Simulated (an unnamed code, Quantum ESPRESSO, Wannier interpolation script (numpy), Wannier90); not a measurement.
# Berry curvature and Hall response of free-standing triangular Ru monolayer, spacing 2.74 A, part 2 of 3

Aim: the intrinsic anomalous Hall and Nernst conductivities of free-standing triangular Ru monolayer, spacing 2.74 A, and how far they are converged.

Quantum ESPRESSO and Wannier90; PBE, plane waves, spinors with spin–orbit coupling; Wannier interpolation.

So far. Step 2 (SCF on spinors): The run ends ferromagnetic, in the typed pattern.

## 7. Check of the interpolation

Level of this step: PBE plane-wave DFT on spinors with spin-orbit coupling, PseudoDojo norm-conserving fully relativistic potentials; Wannier interpolation (Wannier90).

Before any sum the model is held against the path.

The input, w.win:

```
(the same file with)
geninterp = true
```

Launch:

```sh
$ OMP_NUM_THREADS=1 postw90.x w > geninterp.out
```

Output:

```text
[excerpt: banners, tables of k-points and intermediate centres left out]
                                    SYSTEM
                                    ------
                              Lattice Vectors (Ang)
                    a_1     2.740000   0.000000   0.000000
                    a_2    -1.370000   2.372910   0.000000
                    a_3     0.000000   0.000000  14.000000
                   Unit Cell Volume:      91.02483  (Ang^3)
                        Reciprocal-Space Vectors (Ang^-1)
                    b_1     2.293133   1.323941  -0.000000
                    b_2     0.000000   2.647882   0.000000
                    b_3     0.000000  -0.000000   0.448799
 *----------------------------------------------------------------------------*
 |   Site       Fractional Coordinate          Cartesian Coordinate (Ang)     |
 +----------------------------------------------------------------------------+
 | ru   1   0.00000   0.00000   0.50000   |    0.00000   0.00000   7.00000    |
 *----------------------------------------------------------------------------*
 *-------------------------------- POSTW90 -----------------------------------*
 |  Number of Wannier Functions               :                18             |
 |  Number of electrons per state             :                 1             |
 |  Scissor shift applied to conduction bands :             0.000             |
 |  Number of valence bands                   :       not defined             |
 |  Fermi energy (eV)                         :             0.000             |
 |  Output verbosity (1=low, 5=high)          :                 1             |
 |  Timing Level (1=low, 5=high)              :                 1             |
 |  Optimisation (0=memory, 3=speed)          :                 3             |
[... cut ...]
 *----------------------------------------------------------------------------*
 *----------------------------------------------------------------------------*
 *------------------------Generic Band Interpolation--------------------------*
 |  Compute Properties at given k-points      :                 T             |
 |  Calculate band gradients                  :                 F             |
 |  Write data into a single file             :                 T             |
 *----------------------------------------------------------------------------*
 *---------------------------------- K-MESH ----------------------------------*
 +----------------------------------------------------------------------------+
 |                    Distance to Nearest-Neighbour Shells                    |
 |                    ------------------------------------                    |
 |          Shell             Distance (Ang^-1)          Multiplicity         |
 |          -----             -----------------          ------------         |
 +----------------------------------------------------------------------------+
 | The b-vectors are chosen automatically                                     |
 | The following shells are used:                       1,  2                 |
 +----------------------------------------------------------------------------+
 |                        Shell   # Nearest-Neighbours                        |
 |                        -----   --------------------                        |
 |                          1               6                                 |
 |                          2               2                                 |
 +----------------------------------------------------------------------------+
 | Completeness relation is fully satisfied [Eq. (B1), PRB 56, 12847 (1997)]  |
 +----------------------------------------------------------------------------+
 |                  b_k Vectors (Ang^-1) and Weights (Ang^2)                  |
 |                  ----------------------------------------                  |
 |            No.         b_k(x)      b_k(y)      b_k(z)        w_b           |
 |            ---        --------------------------------     --------        |
 +----------------------------------------------------------------------------+
 |                           b_k Directions (Ang^-1)                          |
 |                           -----------------------                          |
 |            No.           x           y           z                         |
 |            ---        --------------------------------                     |
 +----------------------------------------------------------------------------+
 Reading restart information from file w.chk :
 written on   at 21:52:04 ... done
 *---------------------------------------------------------------------------*
 |                      Generic Band Interpolation routines                  |
 *---------------------------------------------------------------------------*
 |                                All done.                                  |
 *---------------------------------------------------------------------------*
 All done: postw90 exiting
```

Wannier model against the run's bands. Electronic bands along the path, in eV, zero at the Fermi level; # counts the bands kept:

```
  point     #5     #6     #7     #8     #9   #10   #11   #12
      Γ  -1.78  -1.13  -0.84  -0.82   0.03  0.18  0.99  1.48
halfway  -1.49  -1.18  -0.92  -0.39  -0.29  0.07  0.60  1.21
      M  -0.97  -0.57   0.87   0.94   1.61  2.67  2.97  3.44
halfway  -1.21  -0.95  -0.36   0.18   0.46  0.97  5.40  6.10
      K  -1.36  -1.28  -1.13  -0.91  -0.87  1.00  8.56  8.89
halfway  -2.06  -1.39  -1.11  -0.55   0.29  0.70  0.90  1.61
      Γ  -1.78  -1.13  -0.84  -0.82   0.03  0.18  0.99  1.48
```

The same for DFT:

```csv
point,#5,#6,#7,#8,#9,#10,#11,#12
Γ,-1.78,-1.13,-0.84,-0.82,0.03,0.18,0.99,1.48
M,-0.97,-0.57,0.87,0.94,1.61,2.67,2.97,3.35
K,-1.36,-1.28,-1.13,-0.91,-0.87,1.00,8.28,8.30
Γ,-1.78,-1.13,-0.84,-0.82,0.03,0.18,0.99,1.48
```

This step gave:

```
miss along the path near the Fermi energy, r.m.s.  : 0.0266 eV
miss along the path near the Fermi energy, largest : 0.1524 eV
```

## 8. Hall conductivity by postw90

postw90 sums the same curvature point by point at zero temperature, here on a coarse mesh as a check of size and sign.

The input, w.win:

```
(the same file with)
berry = true
berry_task = ahc
berry_kmesh = 66 66 1
berry_curv_adpt_kmesh = 5
berry_curv_adpt_kmesh_thresh = 50
fermi_energy_min = -1.8560
fermi_energy_max = 0.1440
fermi_energy_step = 0.1
```

Launch:

```sh
$ OMP_NUM_THREADS=1 mpirun -n 2 postw90.x w > ahc.out
```

Output:

```text
[excerpt: banners, tables of k-points and intermediate centres left out]
                                    SYSTEM
                                    ------
                              Lattice Vectors (Ang)
                    a_1     2.740000   0.000000   0.000000
                    a_2    -1.370000   2.372910   0.000000
                    a_3     0.000000   0.000000  14.000000
                   Unit Cell Volume:      91.02483  (Ang^3)
                        Reciprocal-Space Vectors (Ang^-1)
                    b_1     2.293133   1.323941  -0.000000
                    b_2     0.000000   2.647882   0.000000
                    b_3     0.000000  -0.000000   0.448799
 *----------------------------------------------------------------------------*
 |   Site       Fractional Coordinate          Cartesian Coordinate (Ang)     |
 +----------------------------------------------------------------------------+
 | ru   1   0.00000   0.00000   0.50000   |    0.00000   0.00000   7.00000    |
 *----------------------------------------------------------------------------*
 *-------------------------------- POSTW90 -----------------------------------*
 |  Number of Wannier Functions               :                18             |
 |  Number of electrons per state             :                 1             |
 |  Scissor shift applied to conduction bands :             0.000             |
 |  Number of valence bands                   :       not defined             |
 |  Fermi energy     :      21 steps from   -1.856 to    0.144 eV             |
 |  Output verbosity (1=low, 5=high)          :                 1             |
 |  Timing Level (1=low, 5=high)              :                 1             |
 |  Optimisation (0=memory, 3=speed)          :                 3             |
[... cut ...]
 ==========    -0.0000     0.0000    42.8271
 Fermi energy (ev):   -0.8560
  Points triggering refinement:   30( 0.69%)
 AHC (S/cm)       x          y          z
 ==========     0.0000     0.0000  -150.1879
 Fermi energy (ev):   -0.7560
  Points triggering refinement:   30( 0.69%)
 AHC (S/cm)       x          y          z
 ==========    -0.0000     0.0000  -205.1261
 Fermi energy (ev):   -0.6560
  Points triggering refinement:    0( 0.00%)
 AHC (S/cm)       x          y          z
 ==========    -0.0000     0.0000   -53.9354
 Fermi energy (ev):   -0.5560
  Points triggering refinement:    6( 0.14%)
 AHC (S/cm)       x          y          z
 ==========    -0.0000     0.0000   -64.5350
 Fermi energy (ev):   -0.4560
  Points triggering refinement:    6( 0.14%)
 AHC (S/cm)       x          y          z
 ==========    -0.0000     0.0000  -103.4752
 Fermi energy (ev):   -0.3560
  Points triggering refinement:    6( 0.14%)
 AHC (S/cm)       x          y          z
 ==========    -0.0000     0.0000  -100.8179
 Fermi energy (ev):   -0.2560
  Points triggering refinement:    6( 0.14%)
 AHC (S/cm)       x          y          z
 ==========    -0.0000     0.0000   -94.0680
 Fermi energy (ev):   -0.1560
  Points triggering refinement:   18( 0.41%)
 AHC (S/cm)       x          y          z
 ==========    -0.0000     0.0000  -221.7096
 Fermi energy (ev):   -0.0560
  Points triggering refinement:   18( 0.41%)
 AHC (S/cm)       x          y          z
 ==========    -0.0000     0.0000  -342.3826
 Fermi energy (ev):    0.0440
  Points triggering refinement:   84( 1.93%)
 AHC (S/cm)       x          y          z
 ==========    -0.0000     0.0000  -625.9620
 Fermi energy (ev):    0.1440
  Points triggering refinement:   54( 1.24%)
 AHC (S/cm)       x          y          z
 ==========    -0.0000    -0.0000  -360.4118
 All done: postw90 exiting
```

T = 0 K, mesh [66, 66, 1]. Table of anomalous Hall conductivity, xy by shift of the Fermi energy, zero at the Fermi energy typed for the model:

| shift of the Fermi energy (eV) | anomalous Hall conductivity, xy (e²/h) |
| --- | --- |
| -1.000 | -1.26 |
| -0.900 | 0.189 |
| -0.800 | -0.844 |
| -0.700 | -1.69 |
| -0.600 | -2.34 |
| -0.500 | -0.262 |
| -0.400 | -1.21 |
| -0.300 | -1.32 |
| -0.200 | -1.25 |
| -0.100 | 0.155 |
| 0.000 | -0.543 |
| 0.100 | -0.741 |
| 0.200 | -0.195 |
| 0.300 | -0.233 |
| 0.400 | -0.374 |
| 0.500 | -0.364 |
| 0.600 | -0.34 |
| 0.700 | -0.801 |
| 0.800 | -1.24 |
| 0.900 | -2.26 |
| 1.000 | -1.30 |

The scan is centred on the Fermi energy typed for the model. At zero temperature and on this coarse mesh it is a rough check: at zero shift it gives -0.543 against 0.023 from the script's dense sum, whose Fermi energy is moved by -21 meV, the other sign, so this small value isn't confirmed.

(Part 2 of 3 ends here.)

[Logs and program files are shortened in this print: banners, set-up blocks, solver, clock and traceback lines can be left out without a mark of their own.]

[Logs are printed without paths, hosts, clocks, repeated set-up lines and the standing remarks that a program may print on its own settings, such as how far it seeks lower states.]

[Hosts, paths, dates, database ids (printed as entryN), source tags and the programs' standing remarks are cut or masked in the printed files.]

[Where a cell is said to come from a database of computed structures, the database is the Materials Project.]

[Lattice constants of own cells that a recipe calls measured were typed without a cited source.]

[This study's Quantum ESPRESSO runs used version 7.5.]
